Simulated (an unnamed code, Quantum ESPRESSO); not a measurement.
# Gate doping of Y2COS MXene, 1 layer, part 6 of 8

How rigid are the bands of Y2COS MXene, 1 layer under field-effect doping?

Quantum ESPRESSO 7.5; plane-wave DFT, PBE, GBRV ultrasoft pseudopotentials; geometry by the unnamed code with PAW datasets.

So far. Step 8 (Valence density): The density integrates to 38.042 electrons, as the 38.04 of the input ask. Step 14 (Bands along a path: charge 0.0419 e against a gate): By band count these two levels touch or overlap: there is no gap, and they are no band edges.

## (16) SCF with pw.x: charge -0.1047 e against a gate

The input, g3.in:

```
&control
  prefix = 'g3'
  outdir = './out'
  pseudo_dir = './pseudo'
  calculation = 'scf'
  tprnfor = .true.
  tefield = .true.
  dipfield = .true.
  gate = .true.
/
&system
  ibrav = 0
  nat = 5
  ntyp = 4
  ecutwfc = 40
  ecutrho = 200
  occupations = 'smearing'
  smearing = 'fd'
  degauss = 0.004
  edir = 3
  emaxpos = 0.195906
  eopreg = 0.01
  eamp = 0.0
  zgate = 0.207906
  block = .true.
  block_1 = 0.136214
  block_2 = 0.279598
  block_height = 2.0
  tot_charge = -0.1047
  nbnd = 25
/
&electrons
  conv_thr = 1e-07
  mixing_beta = 0.4
  electron_maxstep = 120
  mixing_mode = 'local-TF'
  startingpot = 'file'
/
ATOMIC_SPECIES
  S   32.0600  s_pbe_v1.4.uspp.F.UPF
  Y   88.9058  y_pbe_v1.4.uspp.F.UPF
  C   12.0110  c_pbe_v1.2.uspp.F.UPF
  O   15.9990  o_pbe_v1.2.uspp.F.UPF
CELL_PARAMETERS angstrom
  3.63468620882840 -0.00000000000000 0.00000000000000
  -1.81734310441420 3.14773059163034 -0.00000000000000
  0.00000000000000 0.00000000000000 27.89722030950000
ATOMIC_POSITIONS crystal
  S   0.333333333333 0.666666666667 0.400214353476
  Y   0.666666666667 0.333333333333 0.458298225420
  C   -0.000000000000 -0.000000000000 0.507612557578
  Y   0.333333333333 0.666666666667 0.571848538814
  O   0.666666666667 0.333333333333 0.596147323912
K_POINTS automatic
  12 12 1 0 0 0
```

Command:

```
$ cp -r out/g2.save out/g3.save
$ OMP_NUM_THREADS=1 mpirun -n 4 pw.x -nk 4 -in g3.in > g3.out
```

The log of the run:

```text
[banner, memory and clock lines left out]
Program PWSCF v.7.5 starts
[...]
Message from routine setup:
[...]
number of electrons       =        38.10
     number of Kohn-Sham states=           25
     kinetic-energy cutoff     =      40.0000  Ry
     charge density cutoff     =     200.0000  Ry
[...]
number of k points=    19  Fermi-Dirac smearing, width (Ry)=  0.0040
[...]
Dense  grid:   103005 G-vectors     FFT dimensions: (  32,  32, 240)
[...]
The initial density is read from file :
[...]
negative rho (up, down):  6.234E-04 0.000E+00
[...]
Starting wfcs are   38 randomized atomic wfcs
[...]
negative rho (up, down):  2.194E-02 0.000E+00
[...]
estimated scf accuracy    <      10.40253565 Ry
[...]
negative rho (up, down):  2.311E-02 0.000E+00
[...]
estimated scf accuracy    <       1.60890303 Ry
[...]
negative rho (up, down):  3.251E-02 0.000E+00
[...]
estimated scf accuracy    <       0.84346951 Ry
[...]
negative rho (up, down):  2.584E-02 0.000E+00
[...]
estimated scf accuracy    <       0.53955491 Ry
[...]
negative rho (up, down):  3.144E-02 0.000E+00
[...]
estimated scf accuracy    <       0.10845916 Ry
[...]
negative rho (up, down):  3.132E-02 0.000E+00
[...]
estimated scf accuracy    <       0.02847140 Ry
[...]
negative rho (up, down):  2.845E-02 0.000E+00
[...]
estimated scf accuracy    <       0.01640642 Ry
[...]
negative rho (up, down):  2.666E-02 0.000E+00
[...]
estimated scf accuracy    <       0.02174072 Ry
[...]
negative rho (up, down):  2.276E-02 0.000E+00
[...]
estimated scf accuracy    <       0.00532477 Ry
[...]
negative rho (up, down):  1.301E-02 0.000E+00
[...]
estimated scf accuracy    <       0.00221012 Ry
[...]
negative rho (up, down):  1.048E-02 0.000E+00
[...]
estimated scf accuracy    <       0.00526980 Ry
[...]
negative rho (up, down):  6.634E-03 0.000E+00
[...]
estimated scf accuracy    <       0.01182874 Ry
[...]
negative rho (up, down):  5.451E-03 0.000E+00
[...]
estimated scf accuracy    <       0.00549935 Ry
[...]
negative rho (up, down):  4.032E-03 0.000E+00
[...]
estimated scf accuracy    <       0.00068433 Ry
[...]
negative rho (up, down):  3.848E-03 0.000E+00
[...]
estimated scf accuracy    <       0.00055546 Ry
[...]
negative rho (up, down):  2.664E-03 0.000E+00
[...]
estimated scf accuracy    <       0.00010943 Ry
[...]
negative rho (up, down):  2.540E-03 0.000E+00
[...]
estimated scf accuracy    <       0.00021024 Ry
[...]
negative rho (up, down):  2.119E-03 0.000E+00
[...]
estimated scf accuracy    <       0.00004788 Ry
[...]
negative rho (up, down):  9.129E-04 0.000E+00
[...]
estimated scf accuracy    <       0.00002624 Ry
[...]
negative rho (up, down):  7.052E-04 0.000E+00
[...]
estimated scf accuracy    <       0.00000740 Ry
[...]
negative rho (up, down):  6.884E-04 0.000E+00
[...]
estimated scf accuracy    <       0.00000153 Ry
[...]
negative rho (up, down):  5.869E-04 0.000E+00
[...]
estimated scf accuracy    <       0.00000080 Ry
[...]
negative rho (up, down):  6.066E-04 0.000E+00
[...]
estimated scf accuracy    <       0.00000045 Ry
[...]
negative rho (up, down):  5.928E-04 0.000E+00
[...]
Total length         52.1909 bohr
[...]
estimated scf accuracy    <       0.00000014 Ry
[...]
negative rho (up, down):  6.064E-04 0.000E+00
[...]
Computed dipole along edir(3) :
[...]
Dipole               -0.6744 Ry au,         -1.7142 Debye
        Dipole field         -0.0039 Ry au,
        Potential amp.        0.4107 Ry
        Total length         52.1909 bohr
[...]
the Fermi energy is    -0.9858 ev
!    total energy              =    -264.58760403 Ry
     estimated scf accuracy    <       0.00000009 Ry
     smearing contrib. (-TS)   =      -0.00332484 Ry
     internal energy E=F+TS    =    -264.58427919 Ry
[...]
one-electron contribution =   -2234.34275713 Ry
     hartree contribution      =    1122.69509805 Ry
     xc contribution           =     -74.13984307 Ry
     ewald contribution        =     934.42565337 Ry
     electric field correction =       0.00265357 Ry
     gate field correction     =     -13.22508397 Ry
     convergence has been achieved in  25 iterations
     negative rho (up, down):  6.064E-04 0.000E+00
[...]
Total force =     0.006060     Total SCF correction =     0.001398
[...]
```

Numbers from this step:

```
Fermi energy : -0.9858 eV
```

## (17) Density by pp.x

The input, g3.rho.in:

```
&inputpp
  prefix = 'g3'
  outdir = './out'
  filplot = 'g3.rho.dat'
  plot_num = 0
/
```

Command:

```
$ OMP_NUM_THREADS=1 mpirun -n 4 pp.x -in g3.rho.in > g3.rho.out
```

This step gave:

```
electrons by integration : 38.10 e
```

## (18) Electrostatic potential

The input, g3.pot.in:

```
&inputpp
  prefix = 'g3'
  outdir = './out'
  filplot = 'g3.pot.dat'
  plot_num = 11
/
```

Command:

```
$ OMP_NUM_THREADS=1 mpirun -n 4 pp.x -in g3.pot.in > g3.pot.out
```

Each curve counts from the Fermi level of its own run.

The runs together. Potential energy against z:

```
z (Å)  3.7×10¹³ electrons per cm² (eV)  3.7×10¹³ holes per cm² (eV)  9.2×10¹³ electrons per cm² (eV)
    0                             5.14                         5.11                             5.17
    1                             5.14                         5.11                             5.17
    2                             5.14                         5.11                             5.17
    3                             5.14                         5.11                             5.17
    4                             24.7                         24.6                             24.7
    5                             32.4                         32.3                             32.4
    6                             31.2                         36.8                             27.1
    7                             31.8                         36.1                             28.7
    8                             5.29                         8.26                             3.17
    9                             5.91                         7.58                             4.76
   10                             5.54                         6.07                             5.19
   11                            -6.93                        -6.86                            -6.98
   12                            -3.68                        -3.65                            -3.71
   13                            -16.3                        -16.2                            -16.3
   14                            -4.37                        -4.36                            -4.37
   15                           -0.477                       -0.498                           -0.453
   16                            -19.0                        -19.0                            -18.9
   17                            -2.06                        -2.09                            -2.03
   18                             4.84                         4.81                             4.87
   19                             5.13                         5.10                             5.15
   20                             5.14                         5.11                             5.17
   21                             5.14                         5.11                             5.17
   22                             5.14                         5.11                             5.17
   23                             5.14                         5.11                             5.17
   24                             5.14                         5.11                             5.17
   25                             5.14                         5.11                             5.17
   26                             5.14                         5.11                             5.17
   27                             5.14                         5.11                             5.17
```

## (19) Bands along a path: charge -0.1047 e against a gate

The input, g3.bands.in:

```
&control
  prefix = 'g3.bands'
  outdir = './out'
  pseudo_dir = './pseudo'
  calculation = 'bands'
  tefield = .true.
  dipfield = .true.
  gate = .true.
/
&system
  ibrav = 0
  nat = 5
  ntyp = 4
  ecutwfc = 40
  ecutrho = 200
  occupations = 'smearing'
  smearing = 'fd'
  degauss = 0.004
  edir = 3
  emaxpos = 0.195906
  eopreg = 0.01
  eamp = 0.0
  zgate = 0.207906
  block = .true.
  block_1 = 0.136214
  block_2 = 0.279598
  block_height = 2.0
  tot_charge = -0.1047
  nbnd = 25
/
&electrons
  conv_thr = 1e-07
  mixing_beta = 0.4
  electron_maxstep = 120
  mixing_mode = 'local-TF'
/
ATOMIC_SPECIES
  S   32.0600  s_pbe_v1.4.uspp.F.UPF
  Y   88.9058  y_pbe_v1.4.uspp.F.UPF
  C   12.0110  c_pbe_v1.2.uspp.F.UPF
  O   15.9990  o_pbe_v1.2.uspp.F.UPF
CELL_PARAMETERS angstrom
  3.63468620882840 -0.00000000000000 0.00000000000000
  -1.81734310441420 3.14773059163034 -0.00000000000000
  0.00000000000000 0.00000000000000 27.89722030950000
ATOMIC_POSITIONS crystal
  S   0.333333333333 0.666666666667 0.400214353476
  Y   0.666666666667 0.333333333333 0.458298225420
  C   -0.000000000000 -0.000000000000 0.507612557578
  Y   0.333333333333 0.666666666667 0.571848538814
  O   0.666666666667 0.333333333333 0.596147323912
K_POINTS crystal_b
4
  0.0000000000 0.0000000000 0.0000000000 14
  0.5000000000 0.0000000000 0.0000000000 14
  0.3333333333 0.3333333333 0.0000000000 14
  0.0000000000 0.0000000000 0.0000000000 1
```

Command:

```
$ cp -r out/g3.save out/g3.bands.save
$ cp out/g3.xml out/g3.bands.xml
$ OMP_NUM_THREADS=1 mpirun -n 4 pw.x -nk 4 -in g3.bands.in > g3.bands.out
```

The log of the run:

```text
[banner, memory and clock lines left out]
Program PWSCF v.7.5 starts
[citation notice left out]

[...]
Message from routine setup:
[...]
bravais-lattice index     =            0
     lattice parameter (alat)  =       6.8686  a.u.
     unit-cell volume          =    2153.8825 (a.u.)^3
     number of atoms/cell      =            5
     number of atomic types    =            4
     number of electrons       =        38.10
     number of Kohn-Sham states=           25
     kinetic-energy cutoff     =      40.0000  Ry
     charge density cutoff     =     200.0000  Ry
     Exchange-correlation= SLA  PW   PBE  PBE
                           (   1   4   3   4   0   0   0)

[...]
PseudoPot. # 1 for S  read from file:
     ./pseudo/s_pbe_v1.4.uspp.F.UPF
     Pseudo is Ultrasoft + core correction, Zval =  6.0
     Generated by new atomic code, or converted to UPF format
     Using radial grid of  907 points,  6 beta functions with:
                l(1) =   0
                l(2) =   0
                l(3) =   1
                l(4) =   1
                l(5) =   2
                l(6) =   2
     Q(r) pseudized with  8 coefficients,  rinner =    1.300   1.300   1.300
                                                       1.300   1.300

     PseudoPot. # 2 for Y  read from file:
     ./pseudo/y_pbe_v1.4.uspp.F.UPF
     Pseudo is Ultrasoft + core correction, Zval = 11.0
     Generated by new atomic code, or converted to UPF format
     Using radial grid of  885 points,  6 beta functions with:
                l(1) =   0
                l(2) =   0
                l(3) =   1
                l(4) =   1
                l(5) =   2
                l(6) =   2
     Q(r) pseudized with  8 coefficients,  rinner =    1.200   1.200   1.200
                                                       1.200   1.200

     PseudoPot. # 3 for C  read from file:
     ./pseudo/c_pbe_v1.2.uspp.F.UPF
     Pseudo is Ultrasoft + core correction, Zval =  4.0
     Generated by new atomic code, or converted to UPF format
     Using radial grid of  721 points,  4 beta functions with:
                l(1) =   0
                l(2) =   0
                l(3) =   1
                l(4) =   1
     Q(r) pseudized with  8 coefficients,  rinner =    1.100   1.100   1.100

     PseudoPot. # 4 for O  read from file:
     ./pseudo/o_pbe_v1.2.uspp.F.UPF
     Pseudo is Ultrasoft + core correction, Zval =  6.0
     Generated by new atomic code, or converted to UPF format
     Using radial grid of  737 points,  5 beta functions with:
                l(1) =   0
                l(2) =   0
                l(3) =   1
                l(4) =   1
                l(5) =   2
     Q(r) pseudized with  8 coefficients,  rinner =    0.900   0.900   0.900
                                                       0.900   0.900

     atomic species   valence    mass     pseudopotential
     S                 6.00    32.06000     S ( 1.00)
     Y                11.00    88.90580     Y ( 1.00)
     C                 4.00    12.01100     C ( 1.00)
     O                 6.00    15.99900     O ( 1.00)

      6 Sym. Ops. (no inversion) found

                                    s                        frac. trans.

      isym =  1     identity

 cryst.   s( 1) = (     1          0          0      )
                  (     0          1          0      )
                  (     0          0          1      )

 cart.    s( 1) = (  1.0000000 -0.0000000  0.0000000 )
                  (  0.0000000  1.0000000  0.0000000 )
                  (  0.0000000  0.0000000  1.0000000 )

      isym =  2     120 deg rotation - cryst. axis [0,0,1]

 cryst.   s( 2) = (     0          1          0      )
                  (    -1         -1          0      )
                  (     0          0          1      )

 cart.    s( 2) = ( -0.5000000 -0.8660254  0.0000000 )
                  (  0.8660254 -0.5000000  0.0000000 )
                  (  0.0000000  0.0000000  1.0000000 )

      isym =  3     120 deg rotation - cryst. axis [0,0,-1]

 cryst.   s( 3) = (    -1         -1          0      )
                  (     1          0          0      )
                  (     0          0          1      )

 cart.    s( 3) = ( -0.5000000  0.8660254  0.0000000 )
                  ( -0.8660254 -0.5000000  0.0000000 )
                  (  0.0000000  0.0000000  1.0000000 )

      isym =  4     inv. 180 deg rotation - cart. axis [1,0,0]

 cryst.   s( 4) = (    -1          0          0      )
                  (     1          1          0      )
                  (     0          0          1      )

 cart.    s( 4) = ( -1.0000000 -0.0000000  0.0000000 )
                  (  0.0000000  1.0000000  0.0000000 )
                  (  0.0000000  0.0000000  1.0000000 )

      isym =  5     inv. 180 deg rotation - cryst. axis [0,1,0]

 cryst.   s( 5) = (     1          1          0      )
                  (     0         -1          0      )
                  (     0          0          1      )

 cart.    s( 5) = (  0.5000000  0.8660254  0.0000000 )
                  (  0.8660254 -0.5000000  0.0000000 )
                  (  0.0000000  0.0000000  1.0000000 )

      isym =  6     inv. 180 deg rotation - cryst. axis [1,1,0]

 cryst.   s( 6) = (     0         -1          0      )
                  (    -1          0          0      )
                  (     0          0          1      )

 cart.    s( 6) = (  0.5000000 -0.8660254  0.0000000 )
                  ( -0.8660254 -0.5000000  0.0000000 )
                  (  0.0000000  0.0000000  1.0000000 )

[...]
number of k points=    43  Fermi-Dirac smearing, width (Ry)=  0.0040
[...]
Dense  grid:   103005 G-vectors     FFT dimensions: (  32,  32, 240)

     Smooth grid:    73527 G-vectors     FFT dimensions: (  27,  27, 216)

     Adding charged plate to compensate the charge of the system - add_gatefield
     see PRB 89, 245406 (2014), works only for 2D systems perpendicular to z
                                i.e. 3rd lattice vector is (0,0,c)

        prefactor of the potential in [Ha a.u.]:    -0.016101
               position of the gate within cell:     0.20791
         ion-gate + gate-gate contribution to the total energy:   -13.225084
                         gate-gate contribution:     0.014812

        Adding potential to prevent charge spilling into region of the gate
        Potential is linearly increased and decreased within the first/last eopreg of block_size
        block_size =  0.14338 in units of unit cell length
        block_height =  2.00000 in Ry

     The potential is recalculated from file :
     ./out/g3.bands.save/charge-density

     negative rho (up, down):  6.064E-04 0.000E+00

     Adding external electric field

     Computed dipole along edir(3) :
        Elec. dipole         -2.2554 Ry au,         -5.7327 Debye
        Ion. dipole          -2.2594 Ry au,         -5.7427 Debye
        Dipole               -0.6744 Ry au,         -1.7142 Debye
        Dipole field         -0.0039 Ry au,

        Potential amp.        0.4107 Ry
        Total length         52.1909 bohr

     Starting wfcs are   38 randomized atomic wfcs

     Band Structure Calculation
     Davidson diagonalization with overlap

     Computing kpt #:     1  of    11 on this pool

     Computing kpt #:     2  of    11 on this pool

     Computing kpt #:     3  of    11 on this pool

     Computing kpt #:     4  of    11 on this pool

     Computing kpt #:     5  of    11 on this pool

     Computing kpt #:     6  of    11 on this pool

     Computing kpt #:     7  of    11 on this pool

     Computing kpt #:     8  of    11 on this pool

     Computing kpt #:     9  of    11 on this pool

     Computing kpt #:    10  of    11 on this pool

     Computing kpt #:    11  of    11 on this pool

     ethr =  2.62E-10,  avg # of iterations = 68.0

     End of band structure calculation

          k = 0.0000 0.0000 0.0000 (  9083 PWs)   bands (ev):

   -41.9742 -41.6003 -22.2514 -21.8027 -21.8027 -21.7977 -21.4805 -21.4805
   -17.5270 -12.3820  -9.4513  -4.1430  -4.1430  -3.9766  -3.1978  -1.8351
    -1.8351  -1.1112  -0.1047  -0.1047   2.7801   3.0693   3.1342   3.1342
     3.8598

          k = 0.0357 0.0206 0.0000 (  9096 PWs)   bands (ev):

   -41.9736 -41.5998 -22.2506 -21.8246 -21.8044 -21.7873 -21.4875 -21.4819
   -17.5148 -12.3733  -9.4492  -4.1706  -4.1322  -3.9373  -3.1942  -1.8913
    -1.8320  -1.0594  -0.1778  -0.1284   2.7910   3.0677   3.1359   3.1674
     3.8733

[...]
```

Read from the output:

```
valence top, on the run's zero       : -0.1047 eV
conduction bottom, on the run's zero : -1.314 eV
```

Band numbers count within the set of bands kept for display. The electronic bands at the labelled points (eV, zero at the Fermi level; # counts the bands kept):

```
  point     #6     #7     #8     #9    #10   #11   #12   #13
      Γ  -0.85  -0.85  -0.13   0.88   0.88  3.77  4.06  4.12
halfway  -1.68  -0.83  -0.79   0.16   0.30  3.12  4.49  4.70
      M  -1.69  -1.07  -1.03  -0.29   0.18  2.63  4.82  4.93
halfway  -1.61  -1.47  -0.93  -0.55  -0.19  3.34  4.60  4.92
      K  -1.81  -1.45  -1.27  -0.67  -0.33  3.88  4.81  4.93
halfway  -1.83  -1.01  -0.77  -0.15   0.17  3.72  3.88  4.72
      Γ  -0.85  -0.85  -0.13   0.88   0.88  3.77  4.06  4.12
```

By band count these two levels touch or overlap: there is no gap, and they are no band edges.

(Part 6 of 8 ends here.)

[Logs are printed without paths, hosts, clocks, repeated set-up lines and the standing remarks that a program may print on its own settings, such as how far it seeks lower states.]

[Hosts, paths, dates, database ids (printed as entryN), source tags and the programs' standing remarks are cut or masked in the printed files.]

[Maps of the electrostatic potential energy from the unnamed code leave out the sawtooth potential of an applied field or a dipole correction, so their vacuum need not be flat; planar profiles and work functions include it.]
